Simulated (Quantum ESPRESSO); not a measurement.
## Cu3TeF (invented, antiperovskite type): deformation potentials from strained cells

Wanted: volume and shear deformation potentials of Cu3TeF (invented, antiperovskite type), with elastic constants from the same runs. The cell was relaxed beforehand at this level; its volume lies 47.7 % under that of the starting entry.

Calculated with Quantum ESPRESSO 7.5; DFT PBEsol, scalar-relativistic, plane waves, GBRV ultrasoft pseudopotentials.

## (1) Starting point

The structure is cubic, space group Pm-3m (No. 221). The conventional cell has a = 4.801 Å, b = 4.801 Å, c = 4.801 Å, α = 90.00°, β = 90.00°, γ = 90.00°. Nearest to F lie 12 Cu at 3.40 Å. Te has 6 Cu at 2.40 Å nearest. Cu has 2 Te at 2.40 Å nearest. Farther neighbours and most contacts between anions are not listed.

## (2) Ground state

The self-consistent density of the unstrained cell, on which its band runs build.

scf.in

```
 &control
    calculation='scf',
    prefix='x',
    outdir='./tmp',
    pseudo_dir='./pseudo',
    tprnfor=.true.,
    tstress=.true.,
 /
 &system
    ibrav=0,
    nat=5,
    ntyp=3,
    ecutwfc=45.0,
    ecutrho=270.0,
    occupations='smearing',
    smearing='mv',
    degauss=0.02,
 /
 &electrons
    conv_thr=1.0d-12,
    mixing_beta=0.7,
    electron_maxstep=100,
 /
ATOMIC_SPECIES
 F      18.9984  F.upf
 Te    127.6000  Te.upf
 Cu     63.5460  Cu.upf
CELL_PARAMETERS angstrom
     4.801431268    0.000000000    0.000000000
     0.000000000    4.801431268    0.000000000
     0.000000000    0.000000000    4.801431268
ATOMIC_POSITIONS crystal
 F      0.000000000   0.000000000   0.000000000
 Te     0.500000000   0.500000000   0.500000000
 Cu     0.500000000   0.500000000   0.000000000
 Cu     0.500000000   0.000000000   0.500000000
 Cu     0.000000000   0.500000000   0.500000000
K_POINTS automatic
 6 6 6 0 0 0
```

Run with:

```bash
OMP_NUM_THREADS=1 mpirun -n 4 pw.x -nk 4 -in scf.in > scf.out
```

The log of the run:

```text
Program PWSCF v.7.5

     This program is part of the open-source Quantum ESPRESSO suite
     for quantum simulation of materials; please cite
         "P. Giannozzi et al., J. Phys.:Condens. Matter 21 395502 (2009);
         "P. Giannozzi et al., J. Phys.:Condens. Matter 29 465901 (2017);
         "P. Giannozzi et al., J. Chem. Phys. 152 154105 (2020);
     in publications or presentations arising from this work. More details at

[...]
Computing stress (Cartesian axis) and pressure

          total   stress  (Ry/bohr**3)                   (kbar)     P=       -1.87
  -0.00001270   0.00000000   0.00000000           -1.87        0.00        0.00
   0.00000000  -0.00001270   0.00000000            0.00       -1.87        0.00
   0.00000000   0.00000000  -0.00001270            0.00        0.00       -1.87

     Writing all to output data dir ./tmp/x.save/ :
     XML data file, charge density, pseudopotentials, collected wavefunctions

   JOB DONE.
[key lines of the parts left out:]
!    total energy              =   -1285.19631186 Ry
the Fermi energy is     5.8302 ev
convergence has been achieved in  28 iterations
```

Wall time 42 s (4 MPI ranks of Arm Neoverse V1, shared host); peak memory 0.15 GiB.

Numbers from this step:

* free energy: -17485.9866 eV
* energy per atom: -3497.1973 eV
* volume per atom: 22.14 Å³
* pressure: -0.1870 GPa
* gap on the ground-state mesh: 1.901 eV

At this level the gap is 1.90 eV on the k-mesh of the self-consistent run, which can miss the band edges.

## (3) Curvature at the band edges

The curvature is taken from levels at small steps around each extremum, in 13 directions and at two step lengths.

bands.in

```
 &control
  verbosity = 'high'
    calculation='bands',
    prefix='x',
    outdir='./tmp',
    pseudo_dir='./pseudo',
 /
 &system
  nbnd = 46
    ibrav=0,
    nat=5,
    ntyp=3,
    ecutwfc=45.0,
    ecutrho=270.0,
    occupations='smearing',
    smearing='mv',
    degauss=0.02,
 /
 &electrons
  diago_full_acc = .true.
  diago_thr_init = 1.0d-9
    conv_thr=1.0d-12,
    mixing_beta=0.7,
    electron_maxstep=100,
 /
ATOMIC_SPECIES
 F      18.9984  F.upf
 Te    127.6000  Te.upf
 Cu     63.5460  Cu.upf
CELL_PARAMETERS angstrom
     4.801431268    0.000000000    0.000000000
     0.000000000    4.801431268    0.000000000
     0.000000000    0.000000000    4.801431268
ATOMIC_POSITIONS crystal
 F      0.000000000   0.000000000   0.000000000
 Te     0.500000000   0.500000000   0.500000000
 Cu     0.500000000   0.500000000   0.000000000
 Cu     0.500000000   0.000000000   0.500000000
 Cu     0.000000000   0.500000000   0.500000000
K_POINTS crystal
 159
   0.000000000  0.000000000  0.000000000 1
   0.006113372  0.000000000  0.000000000 1
   0.000000000  0.006113372  0.000000000 1
   0.000000000  0.000000000  0.006113372 1
   0.004322807  0.004322807  0.000000000 1
   0.004322807 -0.004322807  0.000000000 1
   0.004322807  0.000000000  0.004322807 1
   0.004322807  0.000000000 -0.004322807 1
      [... 151 more points cut here ...]
```

Run with:

```bash
OMP_NUM_THREADS=1 mpirun -n 4 pw.x -nk 4 -in bands.in > bands.out
```

The log of the run:

```text
[banner, memory and clock lines left out]
Program PWSCF v.7.5

     Atomic positions and unit cell read from directory:
     ./tmp/x.save/

     Message from routine setup:
     using ibrav=0 with symmetry is DISCOURAGED, use correct ibrav instead

     G-vector sticks info

     bravais-lattice index     =            0
     lattice parameter (alat)  =       9.0734  a.u.
     unit-cell volume          =     746.9796 (a.u.)^3
     number of atoms/cell      =            5
     number of atomic types    =            3
     number of electrons       =        70.00
[...]
k = 0.0000 0.0000 0.0061 (  3791 PWs)   bands (ev):

  -106.1259-106.1257-106.1257 -63.9124 -63.9124 -63.9124 -63.6165 -63.6165
[...]
12.4958  12.8468  12.8468  12.8475  14.2370  14.2404

     [... levels at further points cut ...]
          k = 0.0353-0.5353-0.5353 (  3809 PWs)   bands (ev):

  -106.1258-106.1258-106.1257 -63.9133 -63.9124 -63.9107 -63.6171 -63.6165
[...]
3.2790   3.2827   3.4742   3.5144   3.6293   3.7352   3.7450   4.3613
     4.3690   4.6453   4.6626   6.6562   6.7501   9.9921   9.9973  11.4262
    11.4808  12.1327  12.8240  13.5284  14.4296  16.2253

     XML data file, pseudopotentials, collected wavefunctions
```

The job ended after 85 s (4 MPI ranks; peak memory 0.1 GiB; 5.6 min of CPU time).

Numbers from this step:

- gap: 1.901 eV
- least direct gap at the extrema: 1.926 eV

Principal masses from central differences at 0.008 and 0.03 1/Å; none where several bands meet, where no mass tensor could be fitted or where the gap at the point is too small for a parabola; 0.04 and 0.08 1/Å away from Γ, extrapolated to zero step, since the plane-wave count jumps with k. Band extrema:

| band | point | k1 | k2 | k3 | valleys in the zone | degeneracy | E - E_VBM (eV) | direct gap there (eV) | m1 (m_e) | m2 (m_e) | m3 (m_e) | DOS mass of one valley (m_e) | conductivity mass (m_e) | non-parabolicity (1/eV) |
| --- | --- | --- | --- | --- | --- | --- | --- | --- | --- | --- | --- | --- | --- | --- |
| conduction | Γ | 0 | 0 | 0 | 1 | 2 | 1.901 | 2.36 | - | - | - | - | - | - |
| conduction | M | 0 | -0.5 | -0.5 | 3 | 1 | 1.926 | 1.926 | 0.14 | 2.77 | 2.77 | 1.02 | 0.381 | - |
| valence | M | 0 | -0.5 | -0.5 | 3 | 2 | 0 | 1.926 | - | - | - | - | - | - |

The refined gap is 1.901 eV, within a few meV of the value on the ground-state mesh. Spin–orbit coupling is left out, and with these heavy atoms it can move the edges and change the masses.

## (4) Ground state of the strained cell: uniform, +1 %

Uniform scaling of the cell gives the volume potentials and the stiffness against it.

The cell differs from the one that the last finished run ended in (a 4.801 → 4.849 Å, b 4.801 → 4.849 Å, c 4.801 → 4.849 Å).

scf.in, as its differences from that of step 2:

```diff
@@ -19,3 +19,3 @@
  &electrons
-    conv_thr=1.0d-12,
+    conv_thr=1.0d-10,
     mixing_beta=0.7,
@@ -28,5 +28,5 @@
 CELL_PARAMETERS angstrom
-     4.801431268    0.000000000    0.000000000
-     0.000000000    4.801431268    0.000000000
-     0.000000000    0.000000000    4.801431268
+     4.849445581    0.000000000    0.000000000
+     0.000000000    4.849445581    0.000000000
+     0.000000000    0.000000000    4.849445581
 ATOMIC_POSITIONS crystal
@@ -38,2 +38,2 @@
 K_POINTS automatic
- 6 6 6 0 0 0
+ 4 4 4 0 0 0
```

Run with:

```bash
OMP_NUM_THREADS=1 mpirun -n 4 pw.x -nk 4 -in scf.in > scf.out
```

The log of the run:

```text
[banner, memory and clock lines left out]
Program PWSCF v.7.5

     Message from routine setup:
     using ibrav=0 with symmetry is DISCOURAGED, use correct ibrav instead

     G-vector sticks info

     bravais-lattice index     =            0
     lattice parameter (alat)  =       9.1641  a.u.
     unit-cell volume          =     769.6138 (a.u.)^3
     number of atoms/cell      =            5
     number of atomic types    =            3
[...]
Total force =     0.000000     Total SCF correction =     0.000000

     Computing stress (Cartesian axis) and pressure

          total   stress  (Ry/bohr**3)                   (kbar)     P=      -16.64
  -0.00011310   0.00000000   0.00000000          -16.64        0.00        0.00
   0.00000000  -0.00011310   0.00000000            0.00      -16.64        0.00
   0.00000000   0.00000000  -0.00011310            0.00        0.00      -16.64

     XML data file, charge density, pseudopotentials, collected wavefunctions
[key lines of the parts left out:]
!    total energy              =   -1285.19535650 Ry
the Fermi energy is     5.4854 ev
convergence has been achieved in  26 iterations
```

Wall time 27 s (4 MPI ranks); peak memory 0.16 GiB.

A gap read on the k-mesh alone can miss the band edges.

## (5) Strained cell: uniform, +1 %

The levels at the band extrema in this cell.

bands.in

```
 &control
  verbosity = 'high'
    calculation='bands',
    prefix='x',
    outdir='./tmp',
    pseudo_dir='./pseudo',
 /
 &system
  nbnd = 43
    ibrav=0,
    nat=5,
    ntyp=3,
    ecutwfc=45.0,
    ecutrho=270.0,
    occupations='smearing',
    smearing='mv',
    degauss=0.02,
 /
 &electrons
  diago_full_acc = .true.
  diago_thr_init = 1.0d-9
    conv_thr=1.0d-10,
    mixing_beta=0.7,
    electron_maxstep=100,
 /
ATOMIC_SPECIES
 F      18.9984  F.upf
 Te    127.6000  Te.upf
 Cu     63.5460  Cu.upf
CELL_PARAMETERS angstrom
     4.849445581    0.000000000    0.000000000
     0.000000000    4.849445581    0.000000000
     0.000000000    0.000000000    4.849445581
ATOMIC_POSITIONS crystal
 F      0.000000000   0.000000000   0.000000000
 Te     0.500000000   0.500000000   0.500000000
 Cu     0.500000000   0.500000000   0.000000000
 Cu     0.500000000   0.000000000   0.500000000
 Cu     0.000000000   0.500000000   0.500000000
K_POINTS crystal
 7
   0.000000000  0.000000000  0.000000000 1
   0.000000000  0.500000000  0.500000000 1
   0.500000000  0.000000000  0.500000000 1
   0.500000000  0.500000000  0.000000000 1
   0.000000000  0.500000000  0.500000000 1
   0.500000000  0.000000000  0.500000000 1
   0.500000000  0.500000000  0.000000000 1
```

Run with:

```bash
OMP_NUM_THREADS=1 mpirun -n 4 pw.x -nk 4 -in bands.in > bands.out
```

The log of the run:

```text
[banner, memory and clock lines left out]
Program PWSCF v.7.5

     Atomic positions and unit cell read from directory:
     ./tmp/x.save/

     Message from routine setup:
     using ibrav=0 with symmetry is DISCOURAGED, use correct ibrav instead

     G-vector sticks info

     bravais-lattice index     =            0
     lattice parameter (alat)  =       9.1641  a.u.
     unit-cell volume          =     769.6138 (a.u.)^3
     number of atoms/cell      =            5
     number of atomic types    =            3
     number of electrons       =        70.00
[...]
10.9914  11.9571  12.5946

          k = 0.5000 0.5000 0.0000 (  3932 PWs)   bands (ev):

  -106.3825-106.3825-106.3825 -64.1595 -64.1587 -64.1572 -63.8792 -63.8786
[...]
10.9914  11.9571  12.5946

     [... levels at further points cut ...]
          k = 0.5000 0.5000 0.0000 (  3932 PWs)   bands (ev):

  -106.3825-106.3825-106.3825 -64.1595 -64.1587 -64.1572 -63.8792 -63.8786
[...]
3.0307   3.0307   3.2101   3.2407   3.3561   3.4727   3.4727   4.0614
     4.1051   4.3730   4.3730   6.2073   6.4238   9.7309   9.7309  10.9914
    10.9914  11.9571  12.5946

     XML data file, pseudopotentials, collected wavefunctions
```

It took 4.8 s on 4 MPI ranks; peak memory 0.16 GiB.

From the highest filled level of the list; bands 1 to 35 are filled. Levels at the listed points:

| k1 | k2 | k3 | band 33 (eV) | band 34 (eV) | band 35 (eV) | band 36 (eV) | band 37 (eV) | band 38 (eV) |
| --- | --- | --- | --- | --- | --- | --- | --- | --- |
| 0 | 0 | 0 | -0.4196 | -0.4196 | -0.4196 | 1.828 | 1.828 | 2.006 |
| 0 | 0.5 | 0.5 | -0.2678 | 0 | 0 | 1.834 | 2.051 | 5.358 |
| 0.5 | 0 | 0.5 | -0.2678 | 0 | 0 | 1.834 | 2.051 | 5.358 |
| 0.5 | 0.5 | 0 | -0.2678 | 0 | 0 | 1.834 | 2.051 | 5.358 |
| 0 | 0.5 | 0.5 | -0.2678 | 0 | 0 | 1.834 | 2.051 | 5.358 |
| 0.5 | 0 | 0.5 | -0.2678 | 0 | 0 | 1.834 | 2.051 | 5.358 |
| 0.5 | 0.5 | 0 | -0.2678 | 0 | 0 | 1.834 | 2.051 | 5.358 |

## (6) Ground state of the strained cell: uniform, -1 %

The opposite sign, so that central differences cancel the even orders.

The cell differs from the one that the last finished run ended in (a 4.849 → 4.753 Å, b 4.849 → 4.753 Å, c 4.849 → 4.753 Å).

scf.in, as its differences from that of step 4:

```diff
@@ -28,5 +28,5 @@
 CELL_PARAMETERS angstrom
-     4.849445581    0.000000000    0.000000000
-     0.000000000    4.849445581    0.000000000
-     0.000000000    0.000000000    4.849445581
+     4.753416955    0.000000000    0.000000000
+     0.000000000    4.753416955    0.000000000
+     0.000000000    0.000000000    4.753416955
 ATOMIC_POSITIONS crystal
```

Run with:

```bash
OMP_NUM_THREADS=1 mpirun -n 4 pw.x -nk 4 -in scf.in > scf.out
```

The log of the run:

```text
[banner, memory and clock lines left out]
Program PWSCF v.7.5

     Message from routine setup:
     using ibrav=0 with symmetry is DISCOURAGED, use correct ibrav instead

     G-vector sticks info

     bravais-lattice index     =            0
     lattice parameter (alat)  =       8.9827  a.u.
     unit-cell volume          =     724.7936 (a.u.)^3
     number of atoms/cell      =            5
     number of atomic types    =            3
[...]
Total force =     0.000000     Total SCF correction =     0.000000

     Computing stress (Cartesian axis) and pressure

          total   stress  (Ry/bohr**3)                   (kbar)     P=       16.39
   0.00011139   0.00000000   0.00000000           16.39        0.00        0.00
   0.00000000   0.00011139   0.00000000            0.00       16.39        0.00
   0.00000000   0.00000000   0.00011139            0.00        0.00       16.39

     XML data file, charge density, pseudopotentials, collected wavefunctions
[key lines of the parts left out:]
!    total energy              =   -1285.19461909 Ry
the Fermi energy is     6.1531 ev
convergence has been achieved in  31 iterations
```

It took 29 s on 4 MPI ranks; peak memory 0.16 GiB; 1.9 min of CPU time.

The run ends at a pressure of 1.64 GPa.

## (7) Strained cell: uniform, -1 %

bands.in, as its differences from that of step 5:

```diff
@@ -30,5 +30,5 @@
 CELL_PARAMETERS angstrom
-     4.849445581    0.000000000    0.000000000
-     0.000000000    4.849445581    0.000000000
-     0.000000000    0.000000000    4.849445581
+     4.753416955    0.000000000    0.000000000
+     0.000000000    4.753416955    0.000000000
+     0.000000000    0.000000000    4.753416955
 ATOMIC_POSITIONS crystal
```

Run with:

```bash
OMP_NUM_THREADS=1 mpirun -n 4 pw.x -nk 4 -in bands.in > bands.out
```

The log of the run:

```text
[banner, memory and clock lines left out]
Program PWSCF v.7.5

     Atomic positions and unit cell read from directory:
     ./tmp/x.save/

     Message from routine setup:
     using ibrav=0 with symmetry is DISCOURAGED, use correct ibrav instead

     G-vector sticks info

     bravais-lattice index     =            0
     lattice parameter (alat)  =       8.9827  a.u.
     unit-cell volume          =     724.7936 (a.u.)^3
     number of atoms/cell      =            5
     number of atomic types    =            3
     number of electrons       =        70.00
[...]
11.8306  12.8911  13.7134

          k = 0.5000 0.5000 0.0000 (  3676 PWs)   bands (ev):

  -105.8555-105.8555-105.8555 -63.6534 -63.6524 -63.6503 -63.3417 -63.3409
[...]
11.8306  12.8911  13.7134

     [... levels at further points cut ...]
          k = 0.5000 0.5000 0.0000 (  3676 PWs)   bands (ev):

  -105.8555-105.8555-105.8555 -63.6534 -63.6524 -63.6503 -63.3417 -63.3409
[...]
3.5355   3.5355   3.7506   3.7895   3.9177   4.0265   4.0265   4.6395
     4.7257   4.9653   4.9653   6.9432   7.0053  10.4264  10.4264  11.8306
    11.8306  12.8911  13.7134

     XML data file, pseudopotentials, collected wavefunctions
```

It took 4.7 s on 4 MPI ranks; peak memory 0.16 GiB.

From the highest filled level of the list; bands 1 to 35 are filled. Levels at the listed points:

| k1 | k2 | k3 | band 33 (eV) | band 34 (eV) | band 35 (eV) | band 36 (eV) | band 37 (eV) | band 38 (eV) |
| --- | --- | --- | --- | --- | --- | --- | --- | --- |
| 0 | 0 | 0 | -0.508 | -0.508 | -0.508 | 1.993 | 1.993 | 2.331 |
| 0 | 0.5 | 0.5 | -0.2396 | 0 | 0 | 1.978 | 2.04 | 5.461 |
| 0.5 | 0 | 0.5 | -0.2396 | 0 | 0 | 1.978 | 2.04 | 5.461 |
| 0.5 | 0.5 | 0 | -0.2396 | 0 | 0 | 1.978 | 2.04 | 5.461 |
| 0 | 0.5 | 0.5 | -0.2396 | 0 | 0 | 1.978 | 2.04 | 5.461 |
| 0.5 | 0 | 0.5 | -0.2396 | 0 | 0 | 1.978 | 2.04 | 5.461 |
| 0.5 | 0.5 | 0 | -0.2396 | 0 | 0 | 1.978 | 2.04 | 5.461 |

## (8) Ground state of the strained cell: along z, +1 %

A stretch along z lowers the symmetry: it can split degenerate edges and shift valleys on the z axis against those on x and y.

The cell differs from the one that the last finished run ended in (a 4.753 → 4.801 Å, b 4.753 → 4.801 Å, c 4.753 → 4.849 Å).

scf.in, as its differences from that of step 6:

```diff
@@ -28,5 +28,5 @@
 CELL_PARAMETERS angstrom
-     4.753416955    0.000000000    0.000000000
-     0.000000000    4.753416955    0.000000000
-     0.000000000    0.000000000    4.753416955
+     4.801431268    0.000000000    0.000000000
+     0.000000000    4.801431268    0.000000000
+     0.000000000    0.000000000    4.849445581
 ATOMIC_POSITIONS crystal
```

Run with:

```bash
OMP_NUM_THREADS=1 mpirun -n 4 pw.x -nk 4 -in scf.in > scf.out
```

The log of the run:

```text
[banner, memory and clock lines left out]
Program PWSCF v.7.5

     Message from routine setup:
     using ibrav=0 with symmetry is DISCOURAGED, use correct ibrav instead

     G-vector sticks info

     bravais-lattice index     =            0
     lattice parameter (alat)  =       9.0734  a.u.
     unit-cell volume          =     754.4494 (a.u.)^3
     number of atoms/cell      =            5
     number of atomic types    =            3
[...]
Total force =     0.000000     Total SCF correction =     0.000000

     Computing stress (Cartesian axis) and pressure

          total   stress  (Ry/bohr**3)                   (kbar)     P=       -6.67
  -0.00001622   0.00000000   0.00000000           -2.39        0.00        0.00
   0.00000000  -0.00001622   0.00000000            0.00       -2.39        0.00
   0.00000000   0.00000000  -0.00010358            0.00        0.00      -15.24

     XML data file, charge density, pseudopotentials, collected wavefunctions
[key lines of the parts left out:]
!    total energy              =   -1285.19597497 Ry
the Fermi energy is     5.7043 ev
convergence has been achieved in  26 iterations
```

It took 38 s on 4 MPI ranks; peak memory 0.16 GiB; 2.5 min of CPU time.

The run ends at a pressure of -0.67 GPa.

(Part 1 of 2 ends here.)

[Launcher and loader lines and one remark on files are left out of these logs.]

[Logs are printed without paths, hosts, clocks, repeated set-up lines and the standing remarks that a program may print on its own settings, such as how far it seeks lower states.]

[Hosts, paths, dates, database ids (printed as entryN), source tags and the programs' standing remarks are cut or masked in the printed files.]
